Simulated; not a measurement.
**AlAs (honeycomb monolayer): band gap by G0W0 on PBE**

Wanted: the gap of AlAs (honeycomb monolayer) with a many-body correction, and the time that it takes.

Calculated with an electronic-structure code; PBE, then G0W0 on it, plane waves, PAW.

## 1. The starting structure

The cell holds 2 atoms: 1 Al and 1 As. Cell: a = 4.057 Å, b = 4.057 Å, c = 24.100 Å, α = 90.0°, β = 90.0°, γ = 120.0°. Vacuum lies along c.

As a file:

```cif
data_structure
_symmetry_space_group_name_H-M 'P 1'
_symmetry_Int_Tables_number 1
_cell_length_a 4.0571
_cell_length_b 4.0571
_cell_length_c 24.1000
_cell_angle_alpha 90.000
_cell_angle_beta 90.000
_cell_angle_gamma 120.000
_cell_volume 343.55
loop_
_atom_site_label
_atom_site_type_symbol
_atom_site_fract_x
_atom_site_fract_y
_atom_site_fract_z
_atom_site_occupancy
Al1 Al 0.33333 0.66667 0.49095 1
As2 As 0.66667 0.33333 0.50905 1
```

The structure was relaxed with PBE. The runs that relaxed it are not among those shown. The Coulomb interaction is cut off across the vacuum.

## 2. Bands along the symmetry lines

Levels along a band path and on the mesh show where this functional puts the band edges.

This step: DFT, PBE, plane waves, PAW; PAW set soft_1.

File input.yaml:

```yaml
crystal:
  lattice:
    - [4.0571401681, 0.0, 0.0]
    - [-2.0285700841, 3.5135864523, 0.0]
    - [0.0, 0.0, 24.1]
  atoms:
    - { symbol: Al, position: [0.3333333333, 0.6666666667, 0.4909460612] }
    - { symbol: As, position: [0.6666666667, 0.3333333333, 0.5090539388] }
  periodic: [true, true, false]
kpoints:
  mp_grid: { grid: [6, 6, 1] }
  band_path:
    path:
      - [0, 0, 0]
      - [0.5, 0, 0]
      - [0.3333333333333, 0.3333333333333, 0]
      - [0, 0, 0]
    npoints: 10
hamiltonian:
  xc: pbe
  pseudopotentials: { kind: paw, paw: { folder: soft_1 } }
scf:
  occupations: { method: fermi_dirac, width: 0.02 }
  n_extra_bands: 4
output:
  eigenvalues: true
  write_density: true
  write_potential: true
  elf: true
  volumetric_format: npy
```

On the command line:

```
dft run input.yaml --threads 8 --pin off --max-ram 17510MiB --backend cpu --events-out ev --progress --plain --runs-dir out
```

Numbers of over 12 decimals in the logs are rounded to 6 here.

The log of the run:

```text
scf.n_extra_bands = 4 over 9 filled bands (N_el = 18.0): the run solves 13 bands
Engine: dft, aarch64-unknown-linux-gnu
Pseudopotentials: kind: paw
Pseudopotential: Al, paw, valence charge 3, recommended cutoff 420 eV (normal), soft_1/Al.paw
Pseudopotential: As, paw, valence charge 15, recommended cutoff 420 eV (normal), soft_1/As.paw
Functional definition: PBE
  parameter kappa = 0.804
  parameter beta = 0.066725
  exchange = pbe_x(kappa = kappa, mu = beta*pi^2/3)
  correlation = pbe_c(beta = beta)
Crystal: 2 atoms, lattice volume = 343.548 Å³
Basis set: ecut = 420 eV, 6681 PW (Γ)
Bands: 13, of which v1, the nominal top of the filled ones, is band 9 counted from 1 (8 counted from 0)
Symmetry: 6 space group operations
Space group: P3m1 (ITA 156), of the structure as read, at distance tolerance 7.0e-5 Å
k-points: 7 of 36 (time reversal used)
Non-local potential: Al, projectors of the file, l = 0: 2, l = 1: 2, l = 2: 1
Non-local potential: As, projectors of the file, l = 0: 2, l = 1: 2, l = 2: 3, l = 3: 1
PAW form: soft (Blöchl's): semilocal exchange-correlation on the pseudo side does not see the compensation charge
PAW one-centre angular grid: Al, 110 points (default); XC on 64 Gauss nodes
PAW one-centre angular grid: As, 590 points (default); XC on 64 Gauss nodes
Initial density: superposition of atomic densities (neutral atoms: chi_scale 0, normalization atom)
Initial wavefunctions: pseudopotential atomic-orbital guess
Functional: x = pbe(κ = 0.804, μ = 0.219515), c = pbe(β = 0.066725)
SCF iter   1: F=—  HF=-5394.075102 eV  |F-HF|=—  |Δ(HF+E_count)|=         —  Δρ=1.57e-2  dr2=1.73e0  ethr=3.10e-3  ⟨swp⟩=10.7  Hψ=815  notcnv=0
preconditioner: auto → none  [insulator: Δε(μ)=1.932 eV  Ē_g=9.303 eV  σ=0.020 eV  W_gap=1.00  n_scr=12 (ndim 8)  ℏωp=5.7 eV  f_vac=0.769  D(μ)=0.00/eV (n_scr^D=0)  ε∞_Penn≈1.4]
SCF iter   2: F=—  HF=-5393.761253 eV  |F-HF|=—  |Δ(HF+E_count)|=   3.14e-1  Δρ=7.69e-3  dr2=7.69e-1  ethr=3.10e-3  ⟨swp⟩=4.4  Hψ=258  notcnv=0
SCF iter   3: F=—  HF=-5393.666272 eV  |F-HF|=—  |Δ(HF+E_count)|=   9.50e-2  Δρ=4.81e-3  dr2=2.92e-1  ethr=3.10e-3  ⟨swp⟩=4.1  Hψ=327  notcnv=0
SCF iter   4: F=—  HF=-5393.617726 eV  |F-HF|=—  |Δ(HF+E_count)|=   4.85e-2  Δρ=2.40e-3  dr2=4.46e-2  ethr=1.62e-3  ⟨swp⟩=3.1  Hψ=177  notcnv=0
SCF iter   5: F=—  HF=-5393.609531 eV  |F-HF|=—  |Δ(HF+E_count)|=   8.19e-3  Δρ=6.30e-4  dr2=1.98e-3  ethr=2.48e-4  ⟨swp⟩=2.9  Hψ=167  notcnv=0
SCF iter   6: F=—  HF=-5393.609350 eV  |F-HF|=—  |Δ(HF+E_count)|=   1.82e-4  Δρ=1.14e-4  dr2=6.08e-5  ethr=1.10e-5  ⟨swp⟩=2.7  Hψ=165  notcnv=0
SCF iter   7: F=—  HF=-5393.609370 eV  |F-HF|=—  |Δ(HF+E_count)|=   2.09e-5  Δρ=2.42e-5  dr2=1.52e-6  ethr=3.38e-7  ⟨swp⟩=2.7  Hψ=130  notcnv=0
SCF iter   8: F=-5393.609371 eV  HF=-5393.609371 eV  |F-HF|=3.38e-9  |Δ(HF+E_count)|=   3.36e-7  Δρ=2.14e-6  dr2=2.54e-8  ethr=5.56e-10  ⟨swp⟩=6.3  Hψ=559  notcnv=0
SCF 1 converged in 8 iterations: F = -5393.609371 eV  dr2 = 2.54e-8
  greatest PAW one-centre occupation: 0.999 electrons in one spin orbital (limit 2), on the As atom at site 1 (counted from 0), in its partial waves of l = 2
NSCF: frozen V_eff on 31 k-points
WARN: The output density's exchange-correlation potential varies sharply where the density is thin. Do not read a vacuum level from v_tot or v_xc, or from such a field of the output density. On a cell that repeats whose density bears no net charge and no dipole along the vacuum's axis use v_es (v_loc + v_h of the components); under efield.dipole_correction with no amplitude use v_es + v_field, which holds any externa [...]
SCF converged after 8 iterations
Free energy (F): -5393.609371 eV
Harris-Foulkes:  -5393.609371 eV  (|F-HF|=3.38e-9)
Internal energy: -5393.609371 eV  (E = F + TS)
E sigma→0 (E₀):  -5393.609371 eV
Fermi energy:    -4.335522 eV
--- Per-component energies (eV) ---
  E_band       = -469.123974
  E_kinetic    = 118.261535
  E_local      = -13446.790643  (includes V_loc(G=0)·N_el)
  E_nonlocal   = -383.052352
  E_hartree    = 6729.574958
  E_xc         = -106.613324
  E_vxc        = -100.833577  (∫ρ·V_xc dr)
  E_paw        = -2482.896369  (= ΣΔE_a)
  E_vpaw       = -115.853532  (= ΣTr[D̂ρ^β])
  E_aug_tail   = -0.000008  (compensation charges beyond the density's cutoff)
  E_ewald      = 4177.906832
  E_smearing   = -0.000000  (= −TS)
  E_closure    = 0.000000  (closes the sum)
  Σ components = -5393.609371   (vs F -5393.609371, Δ=0.00e0)
--- Band table (eV; the first three rows and the last of 7) ---
  k-point 0: bands = [... 5 lower, -16.0541, -7.2230, -5.7752, -5.7752, -3.4932, -1.4596, -0.4718, -0.4718]
  k-point 1: bands = [... 5 lower, -15.8400, -7.6028, -6.7592, -6.1149, -2.5094, -1.3186 (-1.3187°), -0.2741, 0.1627]
  k-point 2: bands = [... 5 lower, -15.3115, -9.4543, -6.6372, -6.1373, -2.7413, -1.9717, 0.1003, 1.0629]
  k-point 6: bands = [... 5 lower, -14.7866, -10.1217, -8.3967, -5.1917, -3.0313, -0.1576, 1.0718, 1.7462]
  ° read free of the cell's end (the report's vacuum.weakly_bound_levels)
```

It took 1.7 s on 8 threads of Arm Neoverse V1, shared host; peak memory 0.58 GiB.

This step gave:

| Property | Result |
| --- | --- |
| filled bands | 9 |
| gap | 1.698 eV |
| valence top at | K |
| conduction bottom at | Γ |
| least direct gap | 2.160 eV |
| cell height | 24.1 Å |
| thickness between outer atoms | 0.4364 Å |
| ionisation potential (top face) | 5.581 eV |
| electron affinity (top face) | 3.883 eV |

Over mesh and path the gap is 1.698 eV, from k = (0.333, 0.333, 0.000) to k = Γ. The least direct gap found is 2.160 eV, at k = (0.333, 0.333, 0.000). The program's warnings for this run: xc potential rough in thin density.

Electronic bands along the path, in eV, zero at the top of the highest nominally filled band:

```tsv
point	band 6	band 7	band 8	band 9	band 10	band 11	band 12	band 13
Γ	-10.86	-2.03	-0.58	-0.58	1.70	3.73	4.72	4.72
halfway	-10.40	-3.38	-1.33	-1.20	2.70	3.68	5.17	5.64
M	-9.77	-5.11	-1.66	-0.36	2.03	2.51	6.32	6.88
halfway	-9.69	-5.01	-2.54	-0.20	2.20	3.86	5.84	6.82
K	-9.59	-4.93	-3.21	0.00	2.16	5.03	6.26	6.94
halfway	-10.27	-3.68	-1.73	-1.14	3.20	4.39	4.54	5.42
Γ	-10.86	-2.03	-0.58	-0.58	1.70	3.73	4.72	4.72
```

The electronic bands as a text plot (rows in eV, shown from -8.0 to 4.7 only):

```
    4.5 |+++++                      +             +++++++++++++++
    3.9 |+++++++++++               +                     ++++++++
    3.4 |           ++            +                 ++
    2.9 |     ++++++  ++++     +++             +++++  +++++
    2.3 |   ++      +++++++++++++++++++++++++++            ++
    1.8 |+++                +++                              ++++
    1.3 |
    0.7 |
    0.2 |                             *****
   -0.3 |                 ************     *******
   -0.8 |*********  ******                        **     ********
   -1.4 |   ****************                        *********
   -1.9 |*****              ******                ****     ******
   -2.4 |     **                  **           ***       **
   -3.0 |       **                  ***********       ***
   -3.5 |         **                                **
   -4.0 |           **                            **
   -4.6 |             ****                   *****
   -5.1 |                 *******************
   -5.6 |
   -6.1 |
   -6.7 |
   -7.2 |
   -7.7 |
         Γ                   M           K                      Γ
```

ELF in the ca plane at fractional y = 0.333, with atoms of As within 0.2 Å of it. It is the smooth field of the valence electrons, not physical close to the nuclei.

Values, 6 rows by 16 columns, each cell a mean:
```
0.00 0.00 0.00 0.00 0.01 0.09 0.43 0.70 0.67 0.69 0.33 0.04 0.00 0.00 0.00 0.00
0.00 0.00 0.00 0.00 0.01 0.15 0.49 0.57 0.23 0.76 0.54 0.10 0.00 0.00 0.00 0.00
0.00 0.00 0.00 0.00 0.01 0.14 0.48 0.61 0.36 0.76 0.51 0.09 0.00 0.00 0.00 0.00
0.00 0.00 0.00 0.00 0.00 0.07 0.39 0.70 0.71 0.61 0.23 0.02 0.00 0.00 0.00 0.00
0.00 0.00 0.00 0.00 0.00 0.03 0.22 0.45 0.40 0.17 0.03 0.00 0.00 0.00 0.00 0.00
0.00 0.00 0.00 0.00 0.00 0.04 0.26 0.54 0.52 0.27 0.05 0.00 0.00 0.00 0.00 0.00
```
Columns run along c (16.0 Å, from fractional 0.17 to 0.83 of the cell), rows up along a (4.1 Å). Atoms in or near the plane, at fractional coordinates: As at (0.51, 0.67).

Valence density in the ca plane at fractional y = 0.333, with atoms of As within 0.2 Å of it. It is the smooth field of the valence electrons, not physical close to the nuclei.

Values in e/Å³, 6 rows by 16 columns, each cell a mean:
```
 0  0  0  0  0  0  0  0  1  0  0  0  0  0  0  0
 0  0  0  0  0  0  0  1 16  0  0  0  0  0  0  0
 0  0  0  0  0  0  0  1  8  0  0  0  0  0  0  0
 0  0  0  0  0  0  0  0  0  0  0  0  0  0  0  0
 0  0  0  0  0  0  0  0  0  0  0  0  0  0  0  0
 0  0  0  0  0  0  0  0  0  0  0  0  0  0  0  0
```
Columns run along c (16.0 Å, from fractional 0.17 to 0.83 of the cell), rows up along a (4.1 Å). Atoms in or near the plane, at fractional coordinates: As at (0.51, 0.67).

## 3. The quasiparticle correction

G0W0 replaces the xc potential by a self-energy built once from the orbitals of the start. Levels are corrected in the window of bands that the input names, at points of the mesh.

This step: G0W0 on PBE, plane waves, PAW; PAW set soft_1.

input.yaml, the sections that differ from step 2:

```yaml
kpoints:
  mp_grid: { grid: [6, 6, 1] }
scf:
  occupations: { method: fixed }
  convergence: { dr2_threshold: 1.0e-10 }
gw:
  n_empty_bands: 666
  ecut_chi: 90.0
  qp_bands: [v2, c2]
  qp_kpoints: band_edges
  screening: { model: contour_deformation }
# crystal, hamiltonian: as in step 2
# output: removed
```

The log of the run:

```text
[...]
Crystal: 2 atoms, lattice volume = 343.548 Å³
Basis set: ecut = 420 eV, 6681 PW (Γ)
Bands: 13, of which v1, the nominal top of the filled ones, is band 9 counted from 1 (8 counted from 0)
Symmetry: 6 space group operations
[...]
k-points: 7 of 36 (time reversal used)
[...]
SCF iter   1: F=—  HF=-5394.075043 eV  |F-HF|=—  |Δ(HF+E_count)|=         —  Δρ=1.58e-2  dr2=1.75e0  ethr=3.10e-3  ⟨swp⟩=6.6  Hψ=549  notcnv=0  defer=11
[...]
SCF iter  10: F=-5393.609371 eV  HF=-5393.609371 eV  |F-HF|=2.91e-11  |Δ(HF+E_count)|=  2.67e-10  Δρ=8.63e-8  dr2=5.63e-11  ethr=1.00e-12  ⟨swp⟩=10.3  Hψ=698  notcnv=0
SCF 1 converged in 10 iterations: F = -5393.609371 eV  dr2 = 5.63e-11
[...]
NSCF: frozen V_eff on 7 k-points
G₀W₀ screening: q 1/7
[... further progress lines ...]
SCF converged after 10 iterations
Free energy (F): -5393.609371 eV
[...]
Internal energy: -5393.609371 eV  (E = F + TS)
E sigma→0 (E₀):  -5393.609371 eV
Fermi energy:    -5.191671 eV
[...]
--- Band table (eV; the first three rows and the last of 7) ---
  k-point 0: bands = [... 5 lower, -16.0541, -7.2230, -5.7752, -5.7752, -3.4933, -1.4596, -0.4719, -0.4719]
  k-point 1: bands = [... 5 lower, -15.8400, -7.6028, -6.7592, -6.1149, -2.5094, -1.3187 (-1.3187°), -0.2741, 0.1627]
  k-point 2: bands = [... 5 lower, -15.3115, -9.4543, -6.6372, -6.1374, -2.7413, -1.9717, 0.1003, 1.0630]
  k-point 6: bands = [... 5 lower, -14.7866, -10.1218, -8.3967, -5.1917, -3.0314, -0.1576, 1.0718, 1.7462]
  ° read free of the cell's end (the report's vacuum.weakly_bound_levels)
--- G₀W₀: contour deformation, 6 samples at zero and on the imaginary axis and 2 off it, 36 q-points, 666 empty bands' worth ---
  eigenvalues of the whole cell's RPA ε∞ on this k-mesh (on a slab, of 1 + 4πα/V) = 1.1235, 2.6255, 2.6255; static W/v taken at q = 0 is 0.597096
  gw.qp_kpoints: band_edges: 6 of 7 stored k-points solved, in 1 pass; an edge of the gap read off the rows below is read off those points alone
    valence top: of the k-points left out ik 4 came nearest to being solved in a further pass, in band 9 (counted from 1, as in the quasiparticle table): it holds the edge there only if its correction is more favourable than any solved in that band by at least 1.144 eV; those differ by 0.019 eV
    conduction bottom: of the k-points left out ik 4 came nearest to being solved in a further pass, in band 10 (counted from 1, as in the quasiparticle table): it holds the edge there only if its correction is more favourable than any solved in that band by at least 1.271 eV; those differ by 0.231 eV
    ik  band        ε_KS         Σx   Σc(E_QP)       V_xc       Z   E_QP_lin       E_QP  E_QP is
     0     8     -5.7752   -15.9676     1.2278   -13.8941  0.7232    -6.6475    -6.6208  root
     0     9     -5.7752   -15.9676     1.2278   -13.8941  0.7232    -6.6475    -6.6208  root
     0    10     -3.4933    -8.0057    -3.1962   -11.8350  0.7423    -2.8469    -2.8602  root
     0    11     -1.4596    -3.1538    -2.4034    -5.8846  0.7817    -1.1282    -1.1323  root
     1     8     -6.7592   -13.3955     1.8732   -10.6634  0.6699    -7.6735    -7.6181  root
     1     9     -6.1149   -15.7952     1.3381   -13.6021  0.7178    -6.9990    -6.9699  root
     1    10     -2.5094    -6.9148    -3.2687   -10.7184  0.7311    -1.9629    -1.9746  root
     1    11     -1.3187    -4.3035    -3.0129    -7.7193  0.7462    -0.9086    -0.9158  root
     2     8     -6.6372   -15.7099     1.5657   -13.2746  0.7081    -7.5410    -7.5068  root
     2     9     -6.1374   -13.0625     1.5156   -10.6819  0.6873    -7.0467    -7.0024  root
     2    10     -2.7413    -6.6630    -3.3854   -10.5847  0.7301    -2.1944    -2.2051  root
     2    11     -1.9717    -5.3736    -3.3978    -9.1901  0.7170    -1.5448    -1.5531  root
     3     8     -6.8510   -15.7077     1.6659   -13.1683  0.7043    -7.7616    -7.7246  root
     3     9     -5.5552   -13.4977     1.2322   -11.4114  0.7019    -6.4430    -6.4094  root
     3    10     -3.1660    -6.1436    -3.1351    -9.7354  0.7285    -2.7020    -2.7094  root
     3    11     -2.6777    -5.4563    -3.3233    -9.2454  0.7406    -2.2044    -2.2120  root
     5     8     -7.6388   -15.1272     1.9365   -12.3408  0.6804    -8.5299    -8.4888  root
     5     9     -5.5741   -13.3581     1.2230   -11.2784  0.7020    -6.4649    -6.4308  root
     5    10     -2.7679    -5.6636    -3.2151    -9.2871  0.7172    -2.3529    -2.3596  root
     5    11     -1.2592    -6.4617    -3.7577   -10.7383  0.7145    -0.7269    -0.7403  root
     6     8     -8.3967   -14.9149     2.3562   -11.7290  0.6491    -9.2645    -9.2264  root
     6     9     -5.1917   -13.8442     1.0988   -11.8986  0.7089    -6.0688    -6.0384  root
     6    10     -3.0314    -5.2331    -3.2337    -8.8691  0.7194    -2.6229    -2.6291  root
     6    11     -0.1576    -3.2157    -3.3433    -6.8727  0.7256     0.1478     0.1561  root
```

Elapsed: 4.6 min, on 8 threads; peak memory 12 GiB.

Numbers from this step:

```yaml
bands_summed: 675
plane_waves_in_the_screening_matrix: 679
q_points_in_the_mesh: 36
g0w0_gap_over_the_corrected_points: 3.178 eV
k_of_the_valence_top: 0.3333, 0.3333, 0
k_of_the_conduction_bottom: 0, 0, 0
starting_gap_on_the_mesh: 1.698 eV
z_at_the_valence_top: 0.7089
z_at_the_conduction_bottom: 0.7423
least_direct_g0w0_gap_over_the_corrected_points: 3.409 eV
```

Over 6 of 7 irreducible mesh points the G0W0 gap is 3.178 eV, from k = (0.333, 0.333, 0.000) to k = Γ. The PBE gap of this run on the mesh is 1.698 eV. The two states that bound the G0W0 gap lie that far apart at the start, so the correction of the gap is 3.178 − 1.698 = +1.480 eV.

Labels follow the order of the start: v1 is the top filled band, c1 the lowest empty one; levels that stay degenerate share a row, the window can cut a multiplet, doubted levels are not marked in this list, bands outside the window were not corrected, and the list may be a part of the corrected levels. The levels before and after the correction (eV, zero at the valence-band top of each column):

```tsv
	conduction bottom	valence top
Kohn-Sham	1.70	0.00
G0W0	3.18	0.00
```

```tsv
	level	occupation	energy (eV)
Kohn-Sham	Γ v2-v1	2	-0.584
Kohn-Sham	Γ c1	0	1.698
Kohn-Sham	Γ c2	0	3.732
Kohn-Sham	(0.333 0.333 0) v2	2	-3.205
Kohn-Sham	(0.333 0.333 0) v1	2	0.000
Kohn-Sham	(0.333 0.333 0) c1	0	2.160
Kohn-Sham	(0.333 0.333 0) c2	0	5.034
G0W0	Γ v2-v1	2	-0.582
G0W0	Γ c1	0	3.178
G0W0	Γ c2	0	4.906
G0W0	(0.333 0.333 0) v2	2	-3.188
G0W0	(0.333 0.333 0) v1	2	0.000
G0W0	(0.333 0.333 0) c1	0	3.409
G0W0	(0.333 0.333 0) c2	0	6.195
```

The parts of the quasiparticle energy for the two states that bound the G0W0 gap, in eV on the run's own scale (QP = start + Σx + Σc − Vxc, with Σc at the quasiparticle energy):

```tsv
edge	k	band	start	Σx	Σc	Vxc	Z	QP
valence top	(0.333, 0.333, 0.000)	9	−5.192	−13.844	1.099	−11.899	0.709	−6.038
conduction bottom	Γ	10	−3.493	−8.006	−3.196	−11.835	0.742	−2.860
```

(Continued in part 2 of 2.)

[Paths, hosts, dates, memory and timing lines, banners, echoed tables and standing remarks are left out of the program output.]

[Logs are printed without paths, hosts, clocks, repeated set-up lines and the standing remarks that a program may print on its own settings, such as how far it seeks lower states.]

[Runs of the session that timed out or met a known fault of the program may be left out.]

[Cells called generated may have been cut or substituted from an entry of the Crystallography Open Database or the Materials Project.]

[Hosts, paths, dates, database ids (printed as entryN), source tags and the programs' standing remarks are cut or masked in the printed files.]
